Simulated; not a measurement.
# A ladder of settings on phosphorene, 2 layers, S on P sites (48 atoms)

Aim: see how far forces and energy of phosphorene, 2 layers, S on P sites (48 atoms) move when the settings change, and what each change costs. A setting counts as converged where the r.m.s. difference of forces stays under 1 % of the r.m.s. force.

Program: an electronic-structure code. Level of theory: Kohn-Sham DFT, PBE+D3(BJ), PAW (set soft_2), plane waves. Results are calculated unless marked as measured.

This is a report of a sequence of runs, with most program output left out.

**1. Set-up**

The cell holds 48 atoms: 41 P and 7 S. Its edges and angles: a = 10.141 Å, b = 8.927 Å, c = 19.584 Å, α = 90.0°, β = 90.0°, γ = 90.0°. It derives from P (phosphorene) and S. 2 layers of phosphorene (a = 3.314 Å), 3 x 2 cells, biaxial strain +2 %, every second layer slid by 0.500 of a1; facing planes 3.32 Å apart; 12 Å of vacuum; 7 of 48 P replaced by S at random; displaced by a Gaussian of 0.04 Å. Regions: layer 1, 24 atoms (20 P and 4 S); layer 2, 24 atoms (21 P and 3 S). Vacuum lies along c.

Before any run, some limits are plain. Beside vacuum, support functions can miss their usual error bounds without a warning. The electron count is odd and the run has no spin polarisation.

**2. Plane-wave single point**

The first run fixes the reference, at a cutoff of 420 eV.

input.yaml reads:

```yaml
crystal:
  lattice:
    - [10.1408, 0.0, 0.0]
    - [0.0, 8.927, 0.0]
    - [0.0, 0.0, 19.584]
  atoms:
    - { symbol: P, position: [0.99849, 0.04113, 0.41534] }
    - { symbol: P, position: [0.00511, 0.96194, 0.30933] }
    - { symbol: P, position: [0.16332, 0.21154, 0.41552] }
    - { symbol: S, position: [0.16445, 0.28848, 0.30185] }
    - { symbol: P, position: [0.99123, 0.53878, 0.41474] }
    - { symbol: P, position: [0.00486, 0.45837, 0.30532] }
    - { symbol: P, position: [0.16665, 0.70667, 0.41325] }
    - { symbol: P, position: [0.16263, 0.79426, 0.3072] }
[... 36 atom lines left out ...]
    - { symbol: P, position: [0.83561, 0.54524, 0.69318] }
    - { symbol: S, position: [0.83563, 0.45816, 0.5834] }
    - { symbol: S, position: [0.99948, 0.7129, 0.69317] }
    - { symbol: P, position: [0.00148, 0.79762, 0.58524] }
kpoints:
  mp_grid: { grid: [1, 2, 1] }
hamiltonian:
  xc: pbe
  dispersion: d3bj
scf:
  occupations: { method: gaussian, width: 0.05 }
output:
  forces: true
  populations: true
  dos:
    method: { smearing: { sigma: 0.15 } }
    de: 0.1
    projected:
      site_lists:
        P: [P]
        S: [S]
        layer_1: [0, 1, 2, 3, 4, 5, 6, 7, 8, 9, 10, 11, 12, 13, 14, 15, 16, 17, 18, 19, 20, 21, 22, 23]
        layer_2: [24, 25, 26, 27, 28, 29, 30, 31, 32, 33, 34, 35, 36, 37, 38, 39, 40, 41, 42, 43, 44, 45, 46, 47]
  eigenvalues: true
  write_density: true
  write_potential: true
  volumetric_format: npy
  elf: true
```

Command:

```sh
dft run input.yaml --threads 4 --pin off --max-ram 8192MiB --backend cpu --events-out ev --progress --plain --runs-dir out
```

Wall time 38 s (4 threads of AMD EPYC 7R43, shared host); peak memory 3.5 GiB; 2.3 min of CPU time.

The program notes that the exchange-correlation potential is rough where the density is thin.

Numbers from this run:

- free energy: -37299.9783 eV
- free energy per atom: -777.0829 eV/atom
- SCF cycles: 10
- r.m.s. force component: 0.623 eV/Å
- longest force: 3.58 eV/Å
- Fermi energy: 1.986 eV
- levels partly filled by over 2 per cent: 3
- potential in mid-vacuum, over the Fermi level: 4.28 eV
- potential 4.5 Å over the upper face: 4.274 eV
- potential 4.5 Å under the lower face: 4.287 eV
- spilling of the projection: 0.01694

The r.m.s. force component of 0.62 eV/Å sets the scale for the differences below.

**3. Support functions low**

With localised support functions most steps grow linearly with size, though the diagonalisation grows faster unless the density matrix is cut; this run measures error and cost at this size. The level low gives here a grid of 48×48×90 points and a radius of 4.21 Å.

This step: Kohn-Sham DFT, PBE+D3(BJ), PAW (set soft_2), localised support functions (low).

input.yaml, the sections that differ from step 2:

```yaml
scf:
  occupations: { method: gaussian, width: 0.05 }
  eigensolver: { kind: { support_functions: { accuracy: low } } }
  mixing: { beta: 0.4 }
  max_iter: 150
output:
  forces: true
  eigenvalues: true
# crystal, kpoints, hamiltonian: as in step 2
```

It took 2.9 min on 4 threads; peak memory 2.4 GiB; 8.7 min of CPU time.

The program notes that the band table was not solved further than the SCF left it and it switched symmetry off.

Keys that differ from the reference: support_functions.accuracy = "low", scf.max_iter = 150 and scf.mixing.beta = 0.4.

Forces differ from the reference by 0.29 meV/Å r.m.s., 0.047 % of their size, well within a tolerance of 1 %; the energy by -0.45 meV/atom. It took 2.9 min and 12 cycles; the reference's time can't be set against it, since the two runs asked for unlike analyses.

**4. Cutoff 300 eV**

A lower cutoff means fewer plane waves; the question is what that does to the forces. It goes from 420 to 300 eV.

This step: Kohn-Sham DFT, PBE+D3(BJ), PAW (set soft_2), plane waves.

input.yaml, the sections that differ from step 3:

```yaml
scf:
  occupations: { method: gaussian, width: 0.05 }
output:
  forces: true
  populations: true
  dos:
    method: { smearing: { sigma: 0.08 } }
    de: 0.1
    projected:
      site_lists:
        P: [P]
        S: [S]
        layer_1: [0, 1, 2, 3, 4, 5, 6, 7, 8, 9, 10, 11, 12, 13, 14, 15, 16, 17, 18, 19, 20, 21, 22, 23]
        layer_2: [24, 25, 26, 27, 28, 29, 30, 31, 32, 33, 34, 35, 36, 37, 38, 39, 40, 41, 42, 43, 44, 45, 46, 47]
  eigenvalues: true
basis:
  ecutwfc: "300 eV"
# crystal, kpoints, hamiltonian: as in step 3
```

Elapsed: 39 s, on 4 threads; peak memory 2.2 GiB.

The program notes that the cutoff lies under the one recommended for these potentials.

Forces differ from the reference by 6.7 meV/Å r.m.s., 1.1 % of their size, over a tolerance of 1 %; the energy by +38 meV/atom. The setting is coarser than the default on purpose.

**5. Isolated slab (cell lengthened by the program)**

Periodic images along the normal couple through the vacuum; this run cuts them off.

input.yaml, as its differences from that of step 4:

```diff
@@ -7,2 +7,3 @@
     [... the 48 atom lines of step 2 ...]
+  periodic: [true, true, false]
 kpoints:
@@ -16,5 +17,5 @@
   forces: true
-  populations: true
+  populations: intrinsic
   dos:
-    method: { smearing: { sigma: 0.08 } }
+    method: { smearing: { sigma: 0.1 } }
     de: 0.1
@@ -27,3 +28,4 @@
   eigenvalues: true
-basis:
-  ecutwfc: "300 eV"
+  write_density: true
+  write_potential: true
+  volumetric_format: npy
```

Run time: 96 s. Hardware: 4 threads; peak memory 6.6 GiB; 5.3 min of CPU time.

The program notes that it set the height of the cell itself.

Forces differ from the reference by 0.36 meV/Å r.m.s., 0.057 % of their size; the energy by +0.91 meV/atom. It took 96 s and 10 cycles; the reference's time can't be set against it, since the two runs asked for unlike analyses.

Read from the output:

```
free energy                             : -37299.9345 eV
free energy per atom                    : -777.0820 eV/atom
SCF cycles                              : 10
r.m.s. force component                  : 0.6231 eV/Å
longest force                           : 3.58 eV/Å
Fermi energy                            : -4.281 eV
levels partly filled by over 2 per cent : 3
potential 4.5 Å over the upper face     : 4.259 eV
potential 4.5 Å under the lower face    : 4.302 eV
```

Length of the force by element:

| element | coordination | atoms | mean length of the force (eV/Å) | spread | least | most |
| --- | --- | --- | --- | --- | --- | --- |
| P | all | 41 | 0.772 | 0.322 | 0.197 | 1.71 |
| S | all | 7 | 1.44 | 1.34 | 0.312 | 3.58 |

Intrinsic-atomic-orbital charges by element:

```
element  coordination  atoms  mean charge (e)  spread    least    most
      P           all     41           0.0058   0.035  -0.0458  0.0944
      S           all      7           -0.034  0.0487   -0.117   0.041
```

Charge against the make-up of the first shell:

```csv
S neighbours of P,atoms,mean charge (e)
0,23,-0.02
1,17,0.035
2,1,0.094
```

By region:

```
 region  atoms  mean length of the force (eV/Å)  net charge (e)
layer 1     24                            0.978           -0.01
layer 2     24                            0.761            0.01
```

Density of states as counts of states in windows of 1 eV (from the Fermi level), total and the larger projections:

```
from (eV)  to (eV)  total   P p  layer 2  layer 1   P s  S p
      -14      -13   15.5   3.3      7.3      8.1  10.7  0.6
      -13      -12    9.8   2.2      5.7      4.1   6.6  0.4
      -12      -11    8.5   2.1      4.2      4.2   5.3  0.4
      -11      -10   11.8   3.3      5.9      5.8   6.8  1.0
      -10       -9   12.9   4.0      6.8      5.9   7.1  1.2
       -9       -8   10.8   3.5      4.8      5.9   5.8  1.1
       -8       -7    5.7   3.2      3.3      2.3   1.0  1.4
       -7       -6   23.6  15.2     11.1     12.1   1.5  6.2
       -6       -5   17.1  11.4      8.4      8.4   1.7  3.4
       -5       -4   30.5  21.2     15.2     14.8   3.3  5.3
       -4       -3   27.8  21.1     13.7     13.5   2.7  3.3
       -3       -2   27.4  21.5     13.2     13.5   3.3  1.8
       -2       -1   15.3  12.1      7.5      7.4   2.0  0.7
       -1        0    7.3   4.4      3.1      3.7   0.6  1.5
        0        1   26.6  15.4     12.3     11.1   3.6  3.8
        1        2   35.5  24.0     14.9     16.0   2.9  3.7
```

Between -17 and -14 eV lie 22 more states.

The levels nearest the highest filled one (over half full), pooled over k-points and spins:

```csv
level less the highest filled one (eV),occupation
-0.251,2
-0.133,2
-0.0797,2.00
-0.0375,1.98
-0.023,1.94
0,1.77
0.0787,0.311
0.175,0
0.176,0
0.216,0
0.242,0
0.32,0
```

Planar average of the electrostatic potential energy along the normal, with the Fermi level as zero, after a running mean with a triangular window 4 Å wide at its base:

```csv
height (Å),potential energy (eV)
0.0,4.30
1.2,4.30
2.2,4.29
3.3,4.05
4.5,0.68
5.5,-4.78
6.7,-7.49
7.9,-7.16
8.9,-3.67
10.0,-1.50
11.2,-5.92
12.4,-7.66
13.4,-7.18
14.6,-2.29
15.7,3.18
16.7,4.20
17.9,4.26
19.1,4.26
20.1,4.26
21.3,4.26
22.4,4.26
23.4,4.26
24.6,4.26
25.8,4.26
26.8,4.26
28.0,4.26
29.1,4.27
30.3,4.29
31.3,4.30
32.5,4.30
33.6,4.30
34.7,4.30
35.8,4.30
37.0,4.30
38.0,4.30
39.2,4.30
```

**6. Spin polarised**

Spin is switched on, but no starting moments are typed.

input.yaml, as its differences from that of step 5:

```diff
@@ -7,3 +7,2 @@
     [... the 48 atom lines of step 2 ...]
-  periodic: [true, true, false]
 kpoints:
@@ -15,2 +14,3 @@
   occupations: { method: gaussian, width: 0.05 }
+  lower_state_search: "off"
 output:
@@ -19,3 +19,3 @@
   dos:
-    method: { smearing: { sigma: 0.1 } }
+    method: { smearing: { sigma: 0.08 } }
     de: 0.1
@@ -28,4 +28,3 @@
   eigenvalues: true
-  write_density: true
-  write_potential: true
-  volumetric_format: npy
+magnetization:
+  spin_polarized: true
```

Run time: 74 s. Hardware: 4 threads; peak memory 5.2 GiB.

The program notes that spin was on with no starting moments.

Keys that differ from the reference: magnetization.spin_polarized = true and scf.lower_state_search = "off".

Forces differ from the reference by 0.014 meV/Å r.m.s., 0.0023 % of their size. It took 74 s and 22 cycles; the reference's time can't be set against it, since the two runs asked for unlike analyses. The run ended on the unpolarised solution; from a start without moments that doesn't show that none is preferred.

Read from the output:

```yaml
free_energy: -37299.9783 eV
free_energy_per_atom: -777.0829 eV/atom
scf_cycles: 22
r_m_s_force_component: 0.623 eV/Å
longest_force: 3.58 eV/Å
fermi_energy: 1.986 eV
levels_partly_filled_by_over_2_per_cent: 6
```

Length of the force by element:

```
element  coordination  atoms  mean length of the force (eV/Å)  spread  least  most
      P           all     41                            0.772   0.322  0.197  1.71
      S           all      7                             1.44    1.34  0.312  3.58
```

Intrinsic-atomic-orbital charges by element:

```
element  coordination  atoms  mean charge (e)  spread    least    most
      P           all     41           0.0058   0.035  -0.0458  0.0946
      S           all      7           -0.034  0.0488   -0.117  0.0411
```

Charge against the make-up of the first shell:

| S neighbours of P | atoms | mean charge (e) |
| --- | --- | --- |
| 0 | 23 | -0.02 |
| 1 | 17 | 0.035 |
| 2 | 1 | 0.095 |

By region:

```csv
region,atoms,mean length of the force (eV/Å),net charge (e)
layer 1,24,0.978,-0.01
layer 2,24,0.761,0.01
```

Density of states as counts of states in windows of 1 eV (from the Fermi level), total and the larger projections:

```
from (eV)  to (eV)  total up  total down   P p  layer 2  layer 1   P s  S p
      -18      -17       0.0         0.0   0.0      0.0      0.0   0.0  0.0
      -17      -16       5.1         5.1   1.5      4.2      5.9   2.6  0.3
      -16      -15       0.9         0.9   0.3      1.8      0.0   0.4  0.0
      -15      -14       5.2         5.2   2.2      4.6      5.8   6.8  0.3
      -14      -13       7.8         7.8   3.3      7.4      8.1  10.7  0.6
      -13      -12       4.9         4.9   2.2      5.8      4.0   6.6  0.4
      -12      -11       4.2         4.2   2.1      4.1      4.1   5.2  0.4
      -11      -10       5.9         5.9   3.3      6.0      5.8   6.8  1.0
      -10       -9       6.5         6.5   4.1      6.8      5.9   7.2  1.2
       -9       -8       5.4         5.4   3.5      4.7      5.9   5.8  1.1
       -8       -7       2.8         2.8   3.1      3.2      2.2   1.0  1.3
       -7       -6      11.9        11.9  15.4     11.1     12.3   1.5  6.3
       -6       -5       8.5         8.5  11.3      8.3      8.4   1.7  3.3
       -5       -4      15.3        15.3  21.2     15.2     14.8   3.3  5.3
       -4       -3      13.9        13.9  21.1     13.8     13.5   2.7  3.3
       -3       -2      13.7        13.7  21.5     13.1     13.5   3.3  1.7
       -2       -1       7.7         7.7  12.2      7.5      7.4   2.0  0.6
       -1        0       3.7         3.7   4.5      3.1      3.8   0.6  1.6
        0        1      13.3        13.3  15.3     12.3     11.1   3.6  3.8
        1        2      17.8        17.8  24.1     14.9     16.0   2.9  3.7
```

The curve was stored every 0.100 eV, coarse against its broadening of 0.08 eV, so these counts are rough.

The levels nearest the highest filled one (over half full), pooled over k-points and spins:

```csv
level less the highest filled one (eV),occupation
-0.0374,0.988
-0.0374,0.988
-0.0231,0.969
-0.0231,0.969
0,0.887
0,0.887
0.0786,0.156
0.0786,0.156
0.175,0
0.175,0
0.177,0
0.177,0
```

**7. Another try, on a changed input**

The input is spoilt on purpose; the run shows how that looks.

input.yaml, the sections that differ from step 6:

```yaml
scf:
  occupations: { method: gaussian, width: 0.05 }
  max_iter: 80
output:
  forces: true
total_charge: -6
# crystal, kpoints, hamiltonian: as in step 6
# magnetization: removed
```

Run time: 67 s. Hardware: 4 threads; peak memory 3.5 GiB.

The SCF closed, but on a changed input, so its numbers are not taken as the system's.

The change made on purpose: total_charge = -6.

Against the plane-wave single point:

| Property | Result |
| --- | --- |
| r.m.s. difference of force components | 258.3 meV/Å |
| longest difference of force vectors | 1046 meV/Å |
| force difference over r.m.s. force | 41.45 % |

**8. Another setting: scf.occupations.method = "cold" and scf.occupations.width = 0.2**

Changed here: scf.occupations.method = "cold" and scf.occupations.width = 0.2.

input.yaml, the sections that differ from step 7:

```yaml
scf:
  occupations: { method: cold, width: 0.2 }
output:
  forces: true
  populations: true
  dos:
    method: { smearing: { sigma: 0.1 } }
    de: 0.1
    projected:
      site_lists:
        P: [P]
        S: [S]
        layer_1: [0, 1, 2, 3, 4, 5, 6, 7, 8, 9, 10, 11, 12, 13, 14, 15, 16, 17, 18, 19, 20, 21, 22, 23]
        layer_2: [24, 25, 26, 27, 28, 29, 30, 31, 32, 33, 34, 35, 36, 37, 38, 39, 40, 41, 42, 43, 44, 45, 46, 47]
  eigenvalues: true
# crystal, kpoints, hamiltonian: as in step 7
# total_charge: removed
```

Elapsed: 35 s, on 4 threads; peak memory 3.5 GiB.

Forces differ from the reference by 67 meV/Å r.m.s., 11 % of their size, far over a tolerance of 1 %; the energy by +0.23 meV/atom.

**9. The ladder side by side**

Differences are against the plane-wave reference (Kohn-Sham DFT, PBE+D3(BJ), PAW (set soft_2), plane waves), whose r.m.s. force component is 0.623 eV/Å. Energies are set beside the reference only for runs with its functional, potentials and electron count. Times are for 4 threads of AMD EPYC 7R43, shared host. The reference's time includes the DOS, ELF and grids, which some other runs skip.

```
                                                            run  Δ force, r.m.s. (meV/Å)  share of r.m.s. force (%)  Δ energy (meV/atom)  cycles     time  host memory (GiB)
                                                      reference                        -                          -                    -      10     38 s                3.5
                                          support functions low                    0.295                     0.0474               -0.448      12  2.9 min                2.4
                                                  cutoff 300 eV                     6.69                       1.07                 38.5      10     39 s                2.2
                 isolated slab (cell lengthened by the program)                    0.357                     0.0573                0.913      10     96 s                6.6
                                               spin polarised §                    0.014                     0.0023                    0      22     74 s                5.2
scf.occupations.method = "cold" and scf.occupations.width = 0.2                     66.9                       10.7                0.226      12     35 s                3.5
```

§ No starting moments were typed, so this run doesn't test for magnetism.

[end of part 1 of 2]

[Logs are printed without paths, hosts, clocks, repeated set-up lines and the standing remarks that a program may print on its own settings, such as how far it seeks lower states.]

[Hosts, paths, dates, database ids (printed as entryN), source tags and the programs' standing remarks are cut or masked in the printed files.]
